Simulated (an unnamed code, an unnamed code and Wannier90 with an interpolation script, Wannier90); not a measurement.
# GaN (F-43m): quasiparticle bands by Wannier interpolation, part 2 of 3

Wanted: quasiparticle gap and band widths of GaN (F-43m) over the whole zone.

unnamed code; LDA, Wannier functions and G0W0, plane waves, PAW. Known limits of the many-body steps: not at the basis limit; no spin-orbit coupling.

So far. Step 2 (LDA bands): The gap is direct, at Γ.

**4. Wannier functions by Wannier90 (Ga:4s Ga:4p N:2p) on 16×16×16**

Localised functions give a small Hamiltonian that interpolates between mesh points at no cost.

This step: maximally localised Wannier functions from the overlaps of LDA states (plane waves, PAW).

w.win reads:

```
num_iter = 1200
conv_tol = 1.0e-8
conv_window = 5
dis_num_iter = 4000
dis_conv_tol = 1.0e-8
dis_mix_ratio = 0.7
write_hr = true
use_ws_distance = false
num_print_cycles = 50
! dft wannier90 interface
! projections by site (counted from 0) and shell: 0 4S, 0 4P, 1 2P
! states of the run's bands (counted from 1): 1-14
num_bands = 14
num_wann  = 7
dis_win_min = 2.01
dis_win_max = 24.81
dis_froz_min = 2.01
dis_froz_max = 14.01
guiding_centres = true

begin unit_cell_cart
Ang
                      0.0               2.25350061               2.25350061
               2.25350061                      0.0               2.25350061
               2.25350061               2.25350061                      0.0
end unit_cell_cart

begin atoms_frac
Ga                       0.0                      0.0                      0.0
N                       0.25                     0.25                     0.25
end atoms_frac

mp_grid = 16 16 16

[... the mesh's points ...]
```

Launch:

```sh
OMP_NUM_THREADS=1 mpirun -n 8 wannier90.x w > wannier90.x.log
```

Numbers of over 12 decimals in the logs are rounded to 6 here.

The program printed:

```text
TEM
                                    ------

                              Lattice Vectors (Ang)
                    a_1     0.000000   2.253501   2.253501
                    a_2     2.253501   0.000000   2.253501
                    a_3     2.253501   2.253501   0.000000

                   Unit Cell Volume:      22.88775  (Ang^3)

                        Reciprocal-Space Vectors (Ang^-1)
                    b_1    -1.394094   1.394094   1.394094
                    b_2     1.394094  -1.394094   1.394094
                    b_3     1.394094   1.394094  -1.394094

 *----------------------------------------------------------------------------*
 |   Site       Fractional Coordinate          Cartesian Coordinate (Ang)     |
 +----------------------------------------------------------------------------+
 | ga   1   0.00000   0.00000   0.00000   |    0.00000   0.00000   0.00000    |
 | n    1   0.25000   0.25000   0.25000   |    1.12675   1.12675   1.12675    |
 *----------------------------------------------------------------------------*
                                ------------
                                K-POINT GRID
                                ------------

             Grid size = 16 x 16 x 16      Total points = 4096

 *---------------------------------- MAIN ------------------------------------*
 |  Number of Wannier Functions               :                 7             |
 |  Number of Objective Wannier Functions     :                 7             |
 |  Number of input Bloch states              :                14             |
 |  Output verbosity (1=low, 5=high)          :                 1             |
 |  Timing Level (1=low, 5=high)              :                 1             |
 |  Optimisation (0=memory, 3=speed)          :                 3             |
 |  Length Unit                               :               Ang             |
 |  Post-processing setup (write *.nnkp)      :                 F             |
 |  Using Gamma-only branch of algorithms     :                 F             |
 *----------------------------------------------------------------------------*
 *------------------------------- WANNIERISE ---------------------------------*
 |  Total number of iterations                :              1200             |
 |  Number of CG steps before reset           :                 5             |
 |  Trial step length for line search         :             2.000             |
 |  Convergence tolerence                     :         0.100E-07             |
 |  Convergence window                        :                 5             |
 |  Iterations between writing output         :                50             |
 |  Iterations between backing up to disk     :               100             |
 |  Write r^2_nm to file                      :                 F             |
 |  Write xyz WF centres to file              :                 F             |
 |  Write on-site energies <0n|H|0n> to file  :                 F             |
 |  Use guiding centre to control phases      :                 T             |
 |  Use phases for initial projections        :                 F             |
 |  Iterations before starting guiding centres:                 0             |
 |  Iterations between using guiding centres  :                 1             |
 *----------------------------------------------------------------------------*
 *------------------------------- DISENTANGLE --------------------------------*
 |  Using band disentanglement                :                 T             |
 |  Total number of iterations                :              4000             |
 |  Mixing ratio                              :             0.700             |
 |  Convergence tolerence                     :         1.000E-08             |
 |  Convergence window                        :                 3             |
 *----------------------------------------------------------------------------*
 *-------------------------------- PLOTTING ----------------------------------*
 |  Plotting Hamiltonian in WF basis          :                 T             |
 *----------------------------------------------------------------------------*

 *---------------------------------- K-MESH ----------------------------------*
 +----------------------------------------------------------------------------+
 |                    Distance to Nearest-Neighbour Shells                    |
 |                    ------------------------------------                    |
 |          Shell             Distance (Ang^-1)          Multiplicity         |
 |          -----             -----------------          ------------         |
 |             1                   0.150915                      8            |
 |             2                   0.174262                      6            |
 |             3                   0.246443                     12            |
 |             4                   0.288981                     24            |
 |             5                   0.301830                      8            |
 |             6                   0.348524                      6            |
 |             7                   0.379795                     24            |
 |             8                   0.389661                     24            |
[...]
A_mn = <psi_m|g_n> --> S = A.A^+ --> U = S^-1/2.A
   In dis_project... done
   Using an inner window (linner = T)
   In dis_proj_froz... done

                   Extraction of optimally-connected subspace
                   ------------------------------------------
 +---------------------------------------------------------------------+<-- DIS
 |  Iter     Omega_I(i-1)      Omega_I(i)      Delta (frac.)           |<-- DIS
 +---------------------------------------------------------------------+<-- DIS
       1      11.46748170      10.72460679       6.927E-02              <-- DIS
       2      10.85803886      10.45318720       3.873E-02              <-- DIS
       3      10.53383399      10.28517496       2.418E-02              <-- DIS
      50       9.77374325       9.77340388       3.472E-05              <-- DIS
     100       9.76971242       9.76967139       4.200E-06              <-- DIS
     150       9.76943835       9.76943062       7.916E-07              <-- DIS
     200       9.76941617       9.76941435       1.864E-07              <-- DIS
     250       9.76941371       9.76941325       4.730E-08              <-- DIS
     300       9.76941329       9.76941317       1.226E-08              <-- DIS

             <<<      Delta < 1.000E-08  over  3 iterations     >>>
             <<< Disentanglement convergence criteria satisfied >>>

        Final Omega_I     9.76941317 (Ang^2)

 +----------------------------------------------------------------------------+

 Writing checkpoint file w.chk... done

 *------------------------------- WANNIERISE ---------------------------------*
 +--------------------------------------------------------------------+<-- CONV
 | Iter  Delta Spread     RMS Gradient      Spread (Ang^2)      Time  |<-- CONV
 +--------------------------------------------------------------------+<-- CONV

 ------------------------------------------------------------------------------
 Initial State
  WF centre and spread    1  (  0.000000,  0.000000,  0.000000 )     2.11468870
  WF centre and spread    2  ( -0.000000,  0.000000,  0.000000 )     3.09833343
  WF centre and spread    3  ( -0.000000, -0.000000, -0.000000 )     3.09833343
  WF centre and spread    4  ( -0.000000,  0.000000,  0.000000 )     3.09833343
  WF centre and spread    5  (  1.126750,  1.126750,  1.126750 )     1.00789295
  WF centre and spread    6  (  1.126750,  1.126750,  1.126750 )     1.00789295
  WF centre and spread    7  (  1.126750,  1.126750,  1.126750 )     1.00789295
  Sum of centres and spreads (  3.380251,  3.380251,  3.380251 )    14.43336782

      0     0.144E+02     0.0000000000       14.4333678215       4.35  <-- CONV
        O_D=      0.2046367 O_OD=      4.4593180 O_TOT=     14.4333678 <-- SPRD
 ------------------------------------------------------------------------------
 Cycle:      1
  WF centre and spread    1  (  0.000000,  0.000000,  0.000000 )     2.03068877
  WF centre and spread    2  ( -0.000000,  0.000000,  0.000000 )     3.05952006
  WF centre and spread    3  ( -0.000000, -0.000000, -0.000000 )     3.05952006
[...]
Sum of centres and spreads (  3.380251,  3.380251,  3.380251 )    14.16481588

      1    -0.269E+00     0.1030111426       14.1648158800       4.39  <-- CONV
        O_D=      0.2107973 O_OD=      4.1846054 O_TOT=     14.1648159 <-- SPRD
 Delta: O_D=  0.6160667E-02 O_OD= -0.2747126E+00 O_TOT= -0.2685519E+00 <-- DLTA
 ------------------------------------------------------------------------------
 Cycle:     50
[...]
Sum of centres and spreads (  3.380251,  3.380251,  3.380251 )    13.62275010

     50    -0.933E-05     0.0014634307       13.6227500965       6.23  <-- CONV
        O_D=      0.2172435 O_OD=      3.6360934 O_TOT=     13.6227501 <-- SPRD
 Delta: O_D= -0.5764726E-05 O_OD= -0.3569992E-05 O_TOT= -0.9334718E-05 <-- DLTA
 ------------------------------------------------------------------------------
 Cycle:    100
[...]
Sum of centres and spreads (  3.380251,  3.380251,  3.380251 )    13.62265120

    100    -0.403E-10     0.0000518035       13.6226511978       8.04  <-- CONV
        O_D=      0.2171644 O_OD=      3.6360736 O_TOT=     13.6226512 <-- SPRD
 Delta: O_D= -0.1043010E-09 O_OD=  0.6395240E-10 O_TOT= -0.4034817E-10 <-- DLTA
 ------------------------------------------------------------------------------

             <<<     Delta < 1.000E-08  over  5 iterations     >>>
             <<< Wannierisation convergence criteria satisfied >>>

 Final State
[...]
WF centre and spread    3  ( -0.000000, -0.000000, -0.000000 )     2.98385208
  WF centre and spread    4  ( -0.000000,  0.000000,  0.000000 )     2.98385208
  WF centre and spread    5  (  1.126750,  1.126750,  1.126750 )     0.91962560
  WF centre and spread    6  (  1.126750,  1.126750,  1.126750 )     0.91962560
  WF centre and spread    7  (  1.126750,  1.126750,  1.126750 )     0.91962560
  Sum of centres and spreads (  3.380251,  3.380251,  3.380251 )    13.62265120

         Spreads (Ang^2)       Omega I      =     9.769413168
        ================       Omega D      =     0.217164419
                               Omega OD     =     3.636073611
    Final Spread (Ang^2)       Omega Total  =    13.622651198
 ------------------------------------------------------------------------------

 Writing checkpoint file w.chk... done

 *---------------------------------------------------------------------------*
 |                               PLOTTING                                    |
 *---------------------------------------------------------------------------*

 All done: wannier90 exiting
```

This step gave:

| Quantity | Value |
| --- | --- |
| gauge-invariant spread | 9.769 Å² |
| diagonal spread | 0.2172 Å² |
| off-diagonal spread | 3.636 Å² |
| total spread | 13.62 Å² |
| disentanglement steps | 310 |
| r.m.s. interpolation error | 3.61e-4 eV |
| r.m.s. error near the gap | 4.32e-4 eV |

Near the gap the model misses directly solved bands by 0.4 meV r.m.s. and by 2 meV at most in the window tested. This tests the starting bands, not the corrections carried with them.

Wannier functions, by row:

```tsv
function	x (Å)	y (Å)	z (Å)	spread (Å²)	nearest atom	distance (Å)
1	0	0	0	1.912	Ga1	0
2	0	0	0	2.984	Ga1	0
3	0	0	0	2.984	Ga1	0
4	0	0	0	2.984	Ga1	0
5	1.127	1.127	1.127	0.92	N2	0
6	1.127	1.127	1.127	0.92	N2	0
7	1.127	1.127	1.127	0.92	N2	0
```

Frozen up to 4.73 eV; above it the model need not follow the bands. Electronic bands along the path, in eV, zero at the valence-band top:

```tsv
point	band 7	band 8	band 9	band 10	band 11	band 12	band 13
Γ	0.00	0.00	0.00	1.73	10.12	10.12	10.12
halfway	-3.43	-1.51	-1.51	4.51	7.48	11.80	11.80
X	-6.21	-2.73	-2.73	3.26	8.50	13.74	13.74
halfway	-6.12	-3.39	-2.59	3.85	8.42	12.97	13.42
U	-5.95	-4.31	-2.20	4.91	8.15	11.44	12.65
jump to K	-5.95	-4.31	-2.20	4.91	8.15	11.44	12.65
halfway	-4.21	-2.16	-0.54	5.15	8.33	9.44	10.96
Γ	0.00	0.00	0.00	1.73	10.12	10.12	10.12
halfway	-3.87	-0.53	-0.53	4.01	8.61	10.58	10.58
L	-7.12	-0.98	-0.98	4.53	8.60	10.20	10.20
halfway	-6.49	-3.04	-1.79	6.51	6.90	9.91	11.53
W	-5.78	-3.74	-3.69	6.12	8.22	10.15	12.85
halfway	-6.03	-3.25	-3.22	4.49	8.36	12.10	13.37
X	-6.21	-2.73	-2.73	3.26	8.50	13.74	13.74
```

The same for Kohn-Sham, solved directly:

```tsv
point	band 7	band 8	band 9	band 10	band 11	band 12	band 13
Γ	0.00	0.00	0.00	1.73	10.12	10.12	10.12
X	-6.21	-2.73	-2.73	3.26	6.48	11.50	13.74
U	-5.95	-4.31	-2.20	4.89	7.71	10.88	12.65
K	-5.95	-4.31	-2.20	4.89	7.71	10.88	12.65
Γ	0.00	0.00	0.00	1.73	10.12	10.12	10.12
L	-7.12	-0.98	-0.98	4.53	8.60	10.20	10.20
W	-5.78	-3.74	-3.69	6.12	8.22	10.15	10.91
X	-6.21	-2.73	-2.73	3.26	6.48	11.50	13.74
```

The first set of electronic bands as a text plot (rows in eV, shown from -7.1 to 7.7 only):

```
    7.4 |      ++           +++                     ++  +
    6.8 |                    ++                       ++
    6.2 |                   +  +                     +  ++++
    5.6 |                  +                        +       +
    4.9 |                ++     +                 ++         +
    4.3 |    ++++       +        +           +++++            +
    3.7 |   +    +++   +          ++       ++                  +
    3.1 |  +        +++             +     +                     +
    2.5 |                                +
    1.9 |++                          ++++
    1.2 |
    0.6 |
    0.0 |**                       *********
   -0.6 | ***                  *******  *  *****
   -1.2 |  * ***            ***  *  *    *      ******
   -1.9 |   *   *          *    *         *         * **
   -2.5 |    **  **********       **                 *  *       *
   -3.1 |             **       * *         *          *  *   ***
   -3.7 |      *        *    **             *          ******
   -4.3 |       *        ****   *
   -5.0 |        *             *             *
   -5.6 |         **        ***               *          ***
   -6.2 |           ********                   *      ***   *****
   -6.8 |                                       ******
         Γ           X  U|K            Γ         L        W     X
```

**5. G0W0 at every point of the mesh: 8×8×8 mesh, 105 empty bands, screening to 160 eV**

G0W0 replaces the xc potential by the self-energy, built once from these orbitals. Only a window of levels is corrected, while the sums run over the empty bands that the input names.

This step: G0W0 on LDA, plane waves, PAW.

input.yaml reads:

```yaml
crystal:
  lattice:
    - [0.0, 2.25350061, 2.25350061]
    - [2.25350061, 0.0, 2.25350061]
    - [2.25350061, 2.25350061, 0.0]
  atoms:
    - { symbol: Ga, position: [0.0, 0.0, 0.0] }
    - { symbol: "N", position: [0.25, 0.25, 0.25] }
kpoints:
  mp_grid: { grid: [8, 8, 8] }
hamiltonian:
  xc: lda
scf:
  occupations: { method: fixed }
gw:
  n_empty_bands: 105
  ecut_chi: 160.0
  qp_bands: [v3, c1]
  screening: { model: contour_deformation }
```

Launch:

```sh
dft run input.yaml --threads 12 --pin off --max-ram 22118MiB --backend cpu --events-out ev --progress --plain --runs-dir out
```

The program printed:

```text
[...]
Crystal: 2 atoms, lattice volume = 22.888 Å³
Basis set: ecut = 420 eV, 459 PW (Γ)
Bands: 13, of which v1, the nominal top of the filled ones, is band 9 counted from 1 (8 counted from 0)
Symmetry: 24 space group operations
[...]
k-points: 29 of 512 (time reversal used)
[...]
SCF iter   1: F=—  HF=-4082.078107 eV  |F-HF|=—  |Δ(HF+E_count)|=         —  Δρ=1.32e-2  dr2=3.85e-2  ethr=1.77e-3  ⟨swp⟩=4.2  Hψ=1712  notcnv=0  defer=45
[...]
SCF iter   6: F=-4082.066747 eV  HF=-4082.066747 eV  |F-HF|=2.80e-9  |Δ(HF+E_count)|=  5.87e-10  Δρ=7.75e-6  dr2=6.88e-9  ethr=5.56e-10  ⟨swp⟩=4.0  Hψ=1383  notcnv=0
SCF 1 converged in 6 iterations: F = -4082.066747 eV  dr2 = 6.88e-9
[...]
G₀W₀ screening: q 1/29
[... further progress lines ...]
SCF converged after 6 iterations
Free energy (F): -4082.066747 eV
[...]
Internal energy: -4082.066747 eV  (E = F + TS)
E sigma→0 (E₀):  -4082.066747 eV
Fermi energy:    9.280434 eV
[...]
--- Band table (eV; the first three rows and the last of 29) ---
  k-point 0: bands = [... 5 lower, -3.9908, 9.2804, 9.2804, 9.2804, 11.0124, 19.3981, 19.3981, 19.3981]
  k-point 1: bands = [... 5 lower, -3.9924, 7.7575, 9.1167, 9.1167, 12.1384, 18.6901, 19.6360, 19.6360]
  k-point 2: bands = [... 5 lower, -3.9062, 5.4112, 8.7530, 8.7530, 13.2880, 17.8914, 19.8641, 19.8641]
  k-point 28: bands = [... 5 lower, -1.8212, 3.4991, 5.5416, 5.5929, 15.4009, 17.5039, 19.4281, 20.1910]
--- G₀W₀: contour deformation, 7 samples at zero and on the imaginary axis and 3 off it, 512 q-points, 105 empty bands' worth ---
  eigenvalues of the whole cell's RPA ε∞ on this k-mesh (on a slab, of 1 + 4πα/V) = 6.0412, 6.0412, 6.0412; static W/v taken at q = 0 is 0.165531
  bands read: the sum over 114 bands ends inside a degenerate multiplet in 5 slots, whose members it reads at an even weight; the widest, k=0: bands 113 to 115 (counted from 1) at 2/3 each
    ik  band        ε_KS         Σx   Σc(E_QP)       V_xc       Z   E_QP_lin       E_QP  E_QP is
     0     7      9.2804   -23.7723     2.8341   -20.4376  0.7682     8.7766     8.7799  root
     0     8      9.2804   -23.7723     2.8341   -20.4376  0.7682     8.7766     8.7799  root
     0     9      9.2804   -23.7723     2.8341   -20.4376  0.7682     8.7766     8.7799  root
     0    10     11.0124   -11.7224    -3.7081   -16.0845  0.8028    11.6706    11.6663  root
     1     7      7.7575   -22.7185     2.8817   -19.2579  0.7656     7.1730     7.1787  root
     1     8      9.1167   -23.6027     2.8804   -20.2062  0.7678     8.5971     8.6007  root
     1     9      9.1167   -23.6027     2.8804   -20.2062  0.7678     8.5971     8.6007  root
     1    10     12.1384   -12.2867    -3.7363   -16.7294  0.7940    12.8504    12.8447  root
     2     7      5.4112   -22.7787     3.8079   -18.2412  0.7379     4.6747     4.6816  root
     2     8      8.7530   -23.2409     2.9750   -19.7220  0.7666     8.2049     8.2091  root
     2     9      8.7530   -23.2409     2.9750   -19.7220  0.7666     8.2049     8.2091  root
     2    10     13.2880   -11.0049    -4.4161   -16.2641  0.7949    14.1411    14.1311  root
     3     7      3.2189   -21.7462     4.4831   -16.5390  0.7141     2.4825     2.4948  root
     3     8      8.4272   -22.9098     3.0497   -19.2953  0.7653     7.8578     7.8625  root
[...]
27    10     13.7669    -9.3901    -4.2078   -14.2253  0.8085    14.3995    14.3942  root
    28     7      3.4991   -21.2689     4.1467   -16.5157  0.7169     2.8892     2.8925  root
    28     8      5.5416   -21.6201     3.8346   -17.0209  0.7431     4.7611     4.7769  root
    28     9      5.5929   -19.4412     3.3951   -15.3767  0.7466     4.9116     4.9236  root
    28    10     15.4009    -9.9020    -4.6035   -15.2675  0.7892    16.1732    16.1629  root
```

The job ended after 1.9 min (12 threads; peak memory 0.63 GiB; 8.7 min of CPU time).

This step gave:

* bands summed: 114
* RPA ε∞ on this mesh (eigenvalues): 6.041, 6.041, 6.041
* plane waves in the screening matrix: 113
* q-points in the mesh: 512
* G0W0 gap on the mesh: 2.886 eV
* k of the valence top: 0, 0, 0
* k of the conduction bottom: 0, 0, 0
* starting gap on the mesh: 1.732 eV
* Z at the valence top: 0.7682
* Z at the conduction bottom: 0.8028
* least direct G0W0 gap on the computed points: 2.886 eV

The gap on the mesh goes from 1.73 eV to 2.89 eV, a correction of +1.15 eV. Between the two edge states, bare exchange in place of the xc potential would open the gap by 7.70 eV, and correlation takes back 6.54 eV.

[end of part 2 of 3]

[Paths, hosts, dates, memory and timing lines, banners, echoed tables and standing remarks are left out of the program output.]

[Logs are printed without paths, hosts, clocks, repeated set-up lines and the standing remarks that a program may print on its own settings, such as how far it seeks lower states.]

[Runs of the session that timed out or met a known fault of the program may be left out.]

[Hosts, paths, dates, database ids (printed as entryN), source tags and the programs' standing remarks are cut or masked in the printed files.]
